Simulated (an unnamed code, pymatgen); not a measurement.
# Indexing a powder pattern

A single-phase powder gives the lines below with neutrons of λ = 1.5402 Å. Its formula is MgMnWO4.

Simulated with pymatgen: kinematic powder neutron diffraction, constant wavelength, bound coherent scattering lengths of natural elements, Lorentz factor 1/(sin² θ cos θ), nuclear scattering alone; isotropic B of 0.65 Å² (W), 1.24 Å² (Mn), 1.2 Å² (Mg) and 1.37 Å² (O). Listed are lines of intensity 2 or more between 0° and 45°.

| 2θ (°) | I |
| --- | --- |
| 17.711 | 21.6 |
| 23.215 | 98.3 |
| 24.558 | 73.6 |
| 31.541 | 3.4 |
| 34.489 | 4.6 |
| 35.864 | 91.6 |
| 36.402 | 100.0 |
| 43.655 | 70.9 |

Find the lattice, the cell and the symmetry.

The lines index on orthorhombic axes, where 1/d² = h²/a² + k²/b² + l²/c². Least squares over the listed lines gives 1/a² = 0.066276, 1/b² = 0.058276 and 1/c² = 0.009990 Å⁻².

| 2θ (°) | 1/d² obs | hkl | 1/d² calc |
| --- | --- | --- | --- |
| 17.711 | 0.03996 | 002 | 0.03996 |
| 23.215 | 0.06826 | 011 | 0.06827 |
| 24.558 | 0.07627 | 101 | 0.07627 |
| 31.541 | 0.12455 | 110 | 0.12455 |
| 34.489 | 0.14819 | 013 | 0.14819 |
| 35.864 | 0.15984 | 004 | 0.15984 |
| 36.402 | 0.16451 | 112 | 0.16451 |
| 43.655 | 0.23311 | 020 | 0.23311 |

Cell: a = 3.8844 Å, b = 4.1424 Å, c = 10.0050 Å; volume 161.0 Å³. The axes may be named in another order, which changes the symbols below.

All indices obey h+k+l=2n, so the lattice is body-centred (I). The space group sets no further condition on zones or rows. Absences alone leave I222, I2_12_12_1, I2mm, Im2m, Imm2 and Immm; intensities must choose among them.

In the model, 2 formula units of MgMnWO4 fill the cell, 11.5 Å³ a site, density 6.75 g/cm³.

Structure used (MgMnWO4, Imm2 (no. 44)):

```csv
site,atom,x,y,z
2a,W,0,0,0.0066
2b,Mn,0,1/2,0.1855
2b,Mg,1/2,0,0.2807
2a,O,0,0,0.2206
2b,O,1/2,0,0.4827
2a,O,1/2,1/2,0.2968
2b,O,1/2,0,0.0160
```

A made-up structure: cell and coordinates come from a PBE relaxation of a made-up starting structure.

Wall times of the underlying runs (MgMnWO4), all on 4 threads of Arm Neoverse V2, shared host:

| program | run | level | atoms | k-mesh | cutoff | wall time |
| --- | --- | --- | --- | --- | --- | --- |
| pymatgen | neutron powder pattern | – | – | – | – | 1.1 s |
| unnamed code | cell relaxation | PBE, spin-polarised | 7 | 9×9×9 | 420 eV | 8 min |

[Logs are printed without paths, hosts, clocks, repeated set-up lines and the standing remarks that a program may print on its own settings, such as how far it seeks lower states.]

[A formula made up here can match a known compound.]
